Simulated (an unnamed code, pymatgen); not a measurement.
# Simulating diffraction from MgPbO2

Aim: the powder lines of MgPbO2, from the structure by a short script. The structure is made up (other elements in a known structure type) and was relaxed with DFT (PBEsol) in that symmetry; it need not be stable.

Library: pymatgen 2026.9.24; kinematic powder X-ray diffraction, neutral independent atoms without anomalous dispersion, Lorentz-polarisation factor of an unpolarised beam without monochromator.

## Run 1: Cu Kα (mean) X-rays, λ = 1.54184 Å

sample.cif:

```cif
data_sample
_cell_length_a 3.27718
_cell_length_b 3.27718
_cell_length_c 17.03186
_cell_angle_alpha 90.0000
_cell_angle_beta 90.0000
_cell_angle_gamma 120.0000
_space_group_name_H-M_alt 'R-3m'
_space_group_IT_number 166
loop_
_space_group_symop_operation_xyz
  'x,y,z'
  '-x,-y,-z'
  '-y,x-y,z'
  'y,-x+y,-z'
  '-x+y,-x,z'
  'x-y,x,-z'
  'y,x,-z'
  '-y,-x,z'
  'x-y,-y,-z'
  '-x+y,y,z'
  '-x,-x+y,-z'
  'x,x-y,z'
  'x+666667/1000000,y+333333/1000000,z+333333/1000000'
  '-x+666667/1000000,-y+333333/1000000,-z+333333/1000000'
  '-y+666667/1000000,x-y+333333/1000000,z+333333/1000000'
  'y+666667/1000000,-x+y+333333/1000000,-z+333333/1000000'
  '-x+y+666667/1000000,-x+333333/1000000,z+333333/1000000'
  'x-y+666667/1000000,x+333333/1000000,-z+333333/1000000'
  'y+666667/1000000,x+333333/1000000,-z+333333/1000000'
  '-y+666667/1000000,-x+333333/1000000,z+333333/1000000'
  'x-y+666667/1000000,-y+333333/1000000,-z+333333/1000000'
  '-x+y+666667/1000000,y+333333/1000000,z+333333/1000000'
  '-x+666667/1000000,-x+y+333333/1000000,-z+333333/1000000'
  'x+666667/1000000,x-y+333333/1000000,z+333333/1000000'
  'x+333333/1000000,y+666667/1000000,z+666667/1000000'
  '-x+333333/1000000,-y+666667/1000000,-z+666667/1000000'
  '-y+333333/1000000,x-y+666667/1000000,z+666667/1000000'
  'y+333333/1000000,-x+y+666667/1000000,-z+666667/1000000'
  '-x+y+333333/1000000,-x+666667/1000000,z+666667/1000000'
  'x-y+333333/1000000,x+666667/1000000,-z+666667/1000000'
  'y+333333/1000000,x+666667/1000000,-z+666667/1000000'
  '-y+333333/1000000,-x+666667/1000000,z+666667/1000000'
  'x-y+333333/1000000,-y+666667/1000000,-z+666667/1000000'
  '-x+y+333333/1000000,y+666667/1000000,z+666667/1000000'
  '-x+333333/1000000,-x+y+666667/1000000,-z+666667/1000000'
  'x+333333/1000000,x-y+666667/1000000,z+666667/1000000'
loop_
_atom_site_label
_atom_site_type_symbol
_atom_site_fract_x
_atom_site_fract_y
_atom_site_fract_z
_atom_site_occupancy
  Pb1 Pb 0.666667 0.333333 0.833333 1
  Mg1 Mg 0.000000 0.000000 0.000000 1
  O1 O 0.000000 0.000000 0.73179 1
```

Contents of run.py:

```python
from pymatgen.analysis.diffraction.xrd import XRDCalculator
from pymatgen.core import Structure

s = Structure.from_file("sample.cif")
print(s.composition.formula, "|", len(s), "sites | density %.3f g/cm^3" % s.density)
calc = XRDCalculator(wavelength="CuKa", debye_waller_factors={"Pb": 0.5, "Mg": 1.13, "O": 1.09})
pat = calc.get_pattern(s, two_theta_range=(5, 105))
from math import pi
print("  2theta        Q        d        I  hkl")
for tt, d, i, hkls in zip(pat.x, pat.d_hkls, pat.y, pat.hkls):
    if i >= 0.1:
        print(f"{tt:8.3f} {2 * pi / d:8.4f} {d:8.4f} {i:8.2f}  " + " ".join("(" + " ".join(map(str, h["hkl"])) + ")x%d" % h["multiplicity"] for h in hkls))
```

```console
$ python run.py
```

```text
Mg3 Pb3 O6 | 12 sites | density 8.286 g/cm^3
  2theta        Q        d        I  hkl
  15.609   1.1067   5.6773   100.00  (0 0 0 3)x2
  31.517   2.2134   2.8386    28.99  (0 0 0 6)x2
  31.969   2.2444   2.7995    67.49  (1 0 -1 1)x12
  33.275   2.3336   2.6925    70.75  (1 0 -1 2)x12
  38.106   2.6606   2.3616    83.35  (1 0 -1 4)x12
  41.410   2.8816   2.1805    38.31  (1 0 -1 5)x12
  48.080   3.3202   1.8924     8.94  (0 0 0 9)x2
  49.334   3.4014   1.8472    15.33  (1 0 -1 7)x12
  53.829   3.6893   1.7031    26.97  (1 0 -1 8)x12
  56.131   3.8345   1.6386    25.52  (2 -1 -1 0)x6
  58.639   3.9910   1.5743    20.84  (2 -1 -1 3)x12
  63.725   4.3024   1.4604    12.65  (1 0 -1 10)x12
  65.798   4.4269   1.4193     4.32  (0 0 0 12)x2
  65.808   4.4275   1.4191    21.21  (2 -1 -1 6)x12
  66.069   4.4430   1.4142     8.18  (2 0 -2 1)x12
  66.837   4.4888   1.3998     9.69  (2 0 -2 2)x12
  69.107   4.6226   1.3592     5.46  (1 0 -1 11)x12
  69.869   4.6671   1.3463    12.20  (2 0 -2 4)x12
  72.104   4.7966   1.3099     6.95  (2 0 -2 5)x12
  76.974   5.0722   1.2388    12.31  (2 -1 -1 9)x12
  77.939   5.1257   1.2258     4.22  (2 0 -2 7)x12
  80.796   5.2821   1.1895     5.55  (1 0 -1 13)x12
  81.518   5.3211   1.1808     7.34  (2 0 -2 8)x12
  85.523   5.5336   1.1355     1.08  (0 0 0 15)x2
  87.173   5.6192   1.1182     5.66  (1 0 -1 14)x12
  90.001   5.7631   1.0902     4.92  (2 0 -2 10)x12
  91.877   5.8567   1.0728    10.44  (2 -1 -1 12)x12
  92.124   5.8689   1.0706     7.09  (3 -1 -2 1)x24
  92.829   5.9036   1.0643     8.46  (3 -1 -2 2)x24
  94.937   6.0060   1.0462     2.75  (2 0 -2 11)x12
  95.654   6.0403   1.0402    10.82  (3 -1 -2 4)x24
  97.782   6.1409   1.0232     7.06  (3 -1 -2 5)x24
[... 2 lines left out ...]
```

Time and hardware: 1.1 s on 4 threads of Arm Neoverse V2, on a shared host, peak memory 0.21 GiB.

34 lines are printed; the strongest is 003 at 15.61° (d = 5.677 Å).

## Run 2: Cu Kα (mean) X-rays, λ = 1.54184 Å

sample.cif:

```cif
data_sample
_cell_length_a 3.27718
_cell_length_b 3.27721
_cell_length_c 17.03207
_cell_angle_alpha 90.4962
_cell_angle_beta 90.0000
_cell_angle_gamma 119.9997
_space_group_name_H-M_alt 'P 1'
_space_group_IT_number 1
loop_
_space_group_symop_operation_xyz
  'x,y,z'
loop_
_atom_site_label
_atom_site_type_symbol
_atom_site_fract_x
_atom_site_fract_y
_atom_site_fract_z
_atom_site_occupancy
  Pb1 Pb 0.666667 0.333333 0.833333 1
  Pb2 Pb 0.333333 0.666667 0.166667 1
  Pb3 Pb 0.000000 0.000000 0.500000 1
  Mg1 Mg 0.000000 0.000000 0.000000 1
  Mg2 Mg 0.666667 0.333333 0.333333 1
  Mg3 Mg 0.333333 0.666667 0.666667 1
  O1 O 0.000000 0.000000 0.73179 1
  O2 O 0.333333 0.666667 0.93488 1
  O3 O 0.666667 0.333333 0.06512 1
  O4 O 0.000000 0.000000 0.26821 1
  O5 O 0.333333 0.666667 0.39845 1
  O6 O 0.666667 0.333333 0.60155 1
```

```console
$ python run.py
```

```text
Mg3 Pb3 O6 | 12 sites | density 8.287 g/cm^3
  2theta        Q        d        I  hkl
  15.609   1.1068   5.6771   100.00  (0 0 0 3)x2
  31.518   2.2135   2.8385    28.99  (0 0 0 6)x2
  31.917   2.2408   2.8040    22.59  (0 1 -1 -1)x2
  31.996   2.2462   2.7972    44.90  (1 0 -1 1)x4
  33.224   2.3301   2.6965    47.36  (1 0 -1 -2)x4
  33.379   2.3406   2.6844    23.40  (0 1 -1 2)x2
  37.924   2.6484   2.3725    28.17  (0 1 -1 -4)x2
  38.198   2.6668   2.3561    55.18  (1 0 -1 4)x4
  41.304   2.8745   2.1858    25.73  (1 0 -1 -5)x4
  41.624   2.8958   2.1697    12.58  (0 1 -1 5)x2
  48.081   3.3203   1.8924     8.94  (0 0 0 9)x2
  49.075   3.3847   1.8563     5.19  (0 1 -1 -7)x2
  49.465   3.4099   1.8426    10.15  (1 0 -1 7)x4
  53.691   3.6806   1.7071    18.13  (1 0 -1 -8)x4
  54.110   3.7071   1.6949     8.84  (0 1 -1 8)x2
  56.131   3.8345   1.6386     8.51  (2 -1 -1 0)x2
  56.132   3.8346   1.6385    17.01  (1 1 -2 0)x4
  58.493   3.9819   1.5779     3.50  (1 -2 1 3)x2
  58.493   3.9819   1.5779     3.50  (1 1 -2 -3)x2
  58.640   3.9910   1.5743     6.95  (2 -1 -1 3)x4
  58.790   4.0003   1.5707     6.90  (1 1 -2 3)x4
  63.413   4.2835   1.4668     4.28  (0 1 -1 -10)x2
  63.884   4.3120   1.4571     8.37  (1 0 -1 10)x4
  65.532   4.4110   1.4244     7.16  (1 1 -2 -6)x4
  65.801   4.4271   1.4193     4.32  (0 0 0 12)x2
  65.809   4.4275   1.4191     7.07  (2 -1 -1 6)x4
  66.039   4.4413   1.4147     5.46  (2 0 -2 -1)x4
  66.088   4.4442   1.4138     6.98  (1 1 -2 6)x4
  66.133   4.4469   1.4129     2.72  (0 2 -2 1)x2
  66.717   4.4816   1.4020     3.25  (0 2 -2 -2)x2
  66.899   4.4924   1.3986     6.44  (2 0 -2 2)x4
  68.943   4.6130   1.3621     1.83  (1 -1 0 11)x2
[... 56 lines left out ...]
```

Time and hardware: 1.1 s on 4 threads of Arm Neoverse V2, with other jobs on the host, peak memory 0.21 GiB.

88 lines are printed; the strongest is 003 at 15.61° (d = 5.677 Å), with strain component yz (engineering shear), fractional coordinates held, strain = -0.01.

## Run 3: Cu Kα (mean) X-rays, λ = 1.54184 Å

Changes to sample.cif:

```diff
@@ -3,3 +3,3 @@
-_cell_length_b 3.27721
-_cell_length_c 17.03207
-_cell_angle_alpha 90.4962
+_cell_length_b 3.27746
+_cell_length_c 17.03377
+_cell_angle_alpha 91.4885
@@ -7 +7 @@
-_cell_angle_gamma 119.9997
+_cell_angle_gamma 119.9972
```

```console
$ python run.py
```

```text
Mg3 Pb3 O6 | 12 sites | density 8.288 g/cm^3
  2theta        Q        d        I  hkl
  15.614   1.1071   5.6754   100.00  (0 0 0 3)x2
  31.528   2.2142   2.8377    28.99  (0 0 0 6)x2
  31.820   2.2342   2.8123    22.79  (0 1 -1 -1)x2
  32.052   2.2500   2.7925    22.36  (1 -1 0 -1)x2
  32.052   2.2500   2.7925    22.36  (1 0 -1 1)x2
  33.125   2.3233   2.7044    23.88  (1 -1 0 2)x2
  33.125   2.3233   2.7044    23.88  (1 0 -1 -2)x2
  33.594   2.3553   2.6677    23.03  (0 1 -1 2)x2
  37.568   2.6244   2.3942    28.97  (0 1 -1 -4)x2
  38.385   2.6794   2.3450    27.22  (1 -1 0 -4)x2
  38.385   2.6794   2.3450    27.22  (1 0 -1 4)x2
  41.098   2.8608   2.1963    13.06  (1 -1 0 5)x2
  41.098   2.8608   2.1963    13.06  (1 0 -1 -5)x2
  42.060   2.9248   2.1483    12.21  (0 1 -1 5)x2
  48.097   3.3213   1.8918     8.93  (0 0 0 9)x2
  48.566   3.3518   1.8746     5.35  (0 1 -1 -7)x2
  49.735   3.4273   1.8333     5.00  (1 -1 0 -7)x2
  49.735   3.4273   1.8333     5.00  (1 0 -1 7)x2
  53.424   3.6636   1.7150     9.22  (1 -1 0 8)x2
  53.424   3.6636   1.7150     9.22  (1 0 -1 -8)x2
  54.683   3.7433   1.6785     8.55  (0 1 -1 8)x2
  56.131   3.8345   1.6386     8.51  (2 -1 -1 0)x2
  56.146   3.8355   1.6382     8.50  (1 -2 1 0)x2
  56.146   3.8355   1.6382     8.50  (1 1 -2 0)x2
  58.209   3.9643   1.5849     3.55  (1 -2 1 3)x2
  58.209   3.9643   1.5849     3.55  (1 1 -2 -3)x2
  58.641   3.9911   1.5743     3.48  (2 -1 -1 -3)x2
  58.641   3.9911   1.5743     3.48  (2 -1 -1 3)x2
  59.101   4.0196   1.5631     3.40  (1 -2 1 -3)x2
  59.101   4.0196   1.5631     3.40  (1 1 -2 3)x2
  62.802   4.2465   1.4796     4.42  (0 1 -1 -10)x2
  64.215   4.3319   1.4504     4.12  (1 -1 0 -10)x2
[... 83 lines left out ...]
```

Run time: 1.2 s on 4 threads of Arm Neoverse V2 (shared host), peak memory 0.21 GiB.

115 lines are printed; the strongest is 003 at 15.61° (d = 5.675 Å), with strain component yz (engineering shear), fractional coordinates held, strain = -0.03.

## Run 4: Cu Kα (mean) X-rays, λ = 1.54184 Å

File sample.cif:

```cif
data_sample
_cell_length_a 3.24441
_cell_length_b 3.24441
_cell_length_c 16.86154
_cell_angle_alpha 90.0000
_cell_angle_beta 90.0000
_cell_angle_gamma 120.0000
_space_group_name_H-M_alt 'R-3m'
_space_group_IT_number 166
loop_
_space_group_symop_operation_xyz
  'x,y,z'
  '-x,-y,-z'
  '-y,x-y,z'
  'y,-x+y,-z'
  '-x+y,-x,z'
  'x-y,x,-z'
  'y,x,-z'
  '-y,-x,z'
  'x-y,-y,-z'
  '-x+y,y,z'
  '-x,-x+y,-z'
  'x,x-y,z'
  'x+666667/1000000,y+333333/1000000,z+333333/1000000'
  '-x+666667/1000000,-y+333333/1000000,-z+333333/1000000'
  '-y+666667/1000000,x-y+333333/1000000,z+333333/1000000'
  'y+666667/1000000,-x+y+333333/1000000,-z+333333/1000000'
  '-x+y+666667/1000000,-x+333333/1000000,z+333333/1000000'
  'x-y+666667/1000000,x+333333/1000000,-z+333333/1000000'
  'y+666667/1000000,x+333333/1000000,-z+333333/1000000'
  '-y+666667/1000000,-x+333333/1000000,z+333333/1000000'
  'x-y+666667/1000000,-y+333333/1000000,-z+333333/1000000'
  '-x+y+666667/1000000,y+333333/1000000,z+333333/1000000'
  '-x+666667/1000000,-x+y+333333/1000000,-z+333333/1000000'
  'x+666667/1000000,x-y+333333/1000000,z+333333/1000000'
  'x+333333/1000000,y+666667/1000000,z+666667/1000000'
  '-x+333333/1000000,-y+666667/1000000,-z+666667/1000000'
  '-y+333333/1000000,x-y+666667/1000000,z+666667/1000000'
  'y+333333/1000000,-x+y+666667/1000000,-z+666667/1000000'
  '-x+y+333333/1000000,-x+666667/1000000,z+666667/1000000'
  'x-y+333333/1000000,x+666667/1000000,-z+666667/1000000'
  'y+333333/1000000,x+666667/1000000,-z+666667/1000000'
  '-y+333333/1000000,-x+666667/1000000,z+666667/1000000'
  'x-y+333333/1000000,-y+666667/1000000,-z+666667/1000000'
  '-x+y+333333/1000000,y+666667/1000000,z+666667/1000000'
  '-x+333333/1000000,-x+y+666667/1000000,-z+666667/1000000'
  'x+333333/1000000,x-y+666667/1000000,z+666667/1000000'
loop_
_atom_site_label
_atom_site_type_symbol
_atom_site_fract_x
_atom_site_fract_y
_atom_site_fract_z
_atom_site_occupancy
  Pb1 Pb 0.666667 0.333333 0.833333 1
  Mg1 Mg 0.000000 0.000000 0.000000 1
  O1 O 0.000000 0.000000 0.73179 1
```

```console
$ python run.py
```

```text
Mg3 Pb3 O6 | 12 sites | density 8.540 g/cm^3
  2theta        Q        d        I  hkl
  15.767   1.1179   5.6205   100.00  (0 0 0 3)x2
  31.843   2.2358   2.8103    28.86  (0 0 0 6)x2
  32.301   2.2670   2.7715    67.15  (1 0 -1 1)x12
  33.621   2.3571   2.6656    70.41  (1 0 -1 2)x12
  38.506   2.6874   2.3380    82.64  (1 0 -1 4)x12
  41.848   2.9107   2.1587    37.98  (1 0 -1 5)x12
  48.596   3.3537   1.8735     8.84  (0 0 0 9)x2
  49.866   3.4358   1.8287    15.20  (1 0 -1 7)x12
  54.418   3.7266   1.6860    26.62  (1 0 -1 8)x12
  56.749   3.8732   1.6222    25.16  (2 -1 -1 0)x6
  59.290   4.0313   1.5586    20.61  (2 -1 -1 3)x12
  64.446   4.3458   1.4458    12.49  (1 0 -1 10)x12
  66.549   4.4716   1.4051     4.26  (0 0 0 12)x2
  66.559   4.4722   1.4049    20.95  (2 -1 -1 6)x12
  66.823   4.4879   1.4000     8.08  (2 0 -2 1)x12
  67.603   4.5341   1.3858     9.57  (2 0 -2 2)x12
  69.906   4.6693   1.3456     5.41  (1 0 -1 11)x12
  70.679   4.7143   1.3328    12.02  (2 0 -2 4)x12
  72.948   4.8450   1.2968     6.87  (2 0 -2 5)x12
  77.897   5.1234   1.2264    12.17  (2 -1 -1 9)x12
  78.878   5.1775   1.2136     4.19  (2 0 -2 7)x12
  81.785   5.3355   1.1776     5.50  (1 0 -1 13)x12
  82.520   5.3749   1.1690     7.27  (2 0 -2 8)x12
  86.599   5.5895   1.1241     1.07  (0 0 0 15)x2
  88.280   5.6760   1.1070     5.63  (1 0 -1 14)x12
  91.165   5.8214   1.0793     4.91  (2 0 -2 10)x12
  93.079   5.9158   1.0621    10.42  (2 -1 -1 12)x12
  93.332   5.9282   1.0599     7.10  (3 -1 -2 1)x24
  94.052   5.9632   1.0537     8.46  (3 -1 -2 2)x24
  96.207   6.0666   1.0357     2.77  (2 0 -2 11)x12
  96.940   6.1013   1.0298    10.83  (3 -1 -2 4)x24
  99.117   6.2029   1.0129     7.11  (3 -1 -2 5)x24
[... 2 lines left out ...]
```

It took 1.1 s on 4 threads of Arm Neoverse V2 (shared host), peak memory 0.21 GiB.

34 lines are printed; the strongest is 003 at 15.77° (d = 5.620 Å), with all axes scaled by 0.99.

## Run 5: Cu Kα (mean) X-rays, λ = 1.54184 Å

Changes to sample.cif:

```diff
@@ -2,3 +2,3 @@
-_cell_length_a 3.24441
-_cell_length_b 3.24441
-_cell_length_c 16.86154
+_cell_length_a 3.29357
+_cell_length_b 3.29357
+_cell_length_c 17.11702
```

```console
$ python run.py
```

```text
Mg3 Pb3 O6 | 12 sites | density 8.163 g/cm^3
  2theta        Q        d        I  hkl
  15.530   1.1012   5.7057   100.00  (0 0 0 3)x2
  31.356   2.2024   2.8528    29.05  (0 0 0 6)x2
  31.806   2.2332   2.8135    67.65  (1 0 -1 1)x12
  33.105   2.3220   2.7060    70.92  (1 0 -1 2)x12
  37.909   2.6473   2.3734    83.69  (1 0 -1 4)x12
  41.195   2.8672   2.1914    38.47  (1 0 -1 5)x12
  47.825   3.3037   1.9019     8.99  (0 0 0 9)x2
  49.072   3.3845   1.8565    15.40  (1 0 -1 7)x12
  53.540   3.6710   1.7116    27.14  (1 0 -1 8)x12
  55.827   3.8154   1.6468    25.70  (2 -1 -1 0)x6
  58.319   3.9712   1.5822    20.96  (2 -1 -1 3)x12
  63.371   4.2810   1.4677    12.73  (1 0 -1 10)x12
  65.430   4.4049   1.4264     4.35  (0 0 0 12)x2
  65.440   4.4055   1.4262    21.34  (2 -1 -1 6)x12
  65.698   4.4209   1.4212     8.23  (2 0 -2 1)x12
  66.461   4.4664   1.4068     9.75  (2 0 -2 2)x12
  68.714   4.5996   1.3660     5.49  (1 0 -1 11)x12
  69.471   4.6439   1.3530    12.29  (2 0 -2 4)x12
  71.689   4.7727   1.3165     6.99  (2 0 -2 5)x12
  76.521   5.0469   1.2449    12.38  (2 -1 -1 9)x12
  77.478   5.1002   1.2319     4.24  (2 0 -2 7)x12
  80.312   5.2558   1.1955     5.58  (1 0 -1 13)x12
  81.028   5.2947   1.1867     7.38  (2 0 -2 8)x12
  84.997   5.5061   1.1411     1.08  (0 0 0 15)x2
  86.632   5.5912   1.1238     5.68  (1 0 -1 14)x12
  89.432   5.7345   1.0957     4.93  (2 0 -2 10)x12
  91.289   5.8275   1.0782    10.45  (2 -1 -1 12)x12
  91.534   5.8397   1.0759     7.09  (3 -1 -2 1)x24
  92.231   5.8742   1.0696     8.46  (3 -1 -2 2)x24
  94.318   5.9761   1.0514     2.75  (2 0 -2 11)x12
  95.027   6.0103   1.0454    10.82  (3 -1 -2 4)x24
  97.131   6.1103   1.0283     7.04  (3 -1 -2 5)x24
[... 2 lines left out ...]
```

Run time: 1.1 s on 4 threads of Arm Neoverse V2 (shared host), peak memory 0.21 GiB.

34 lines are printed; the strongest is 003 at 15.53° (d = 5.706 Å), with all axes scaled by 1.005.

**Reading.** The cell of run 1 is trigonal, R-3m. All indices obey -h+k+l=3n, so the lattice is rhombohedrally centred (R). The space group sets no further condition on zones or rows. Absences alone leave R3, R-3, R32, R3m and R-3m; intensities must choose among them. pymatgen writes hexagonal indices with four numbers and prints one member of each family of equal d, which need not be the member that the centring allows; its multiplicities count absent members too.

[Logs are printed without paths, hosts, clocks, repeated set-up lines and the standing remarks that a program may print on its own settings, such as how far it seeks lower states.]

[A formula made up here can match a known compound.]
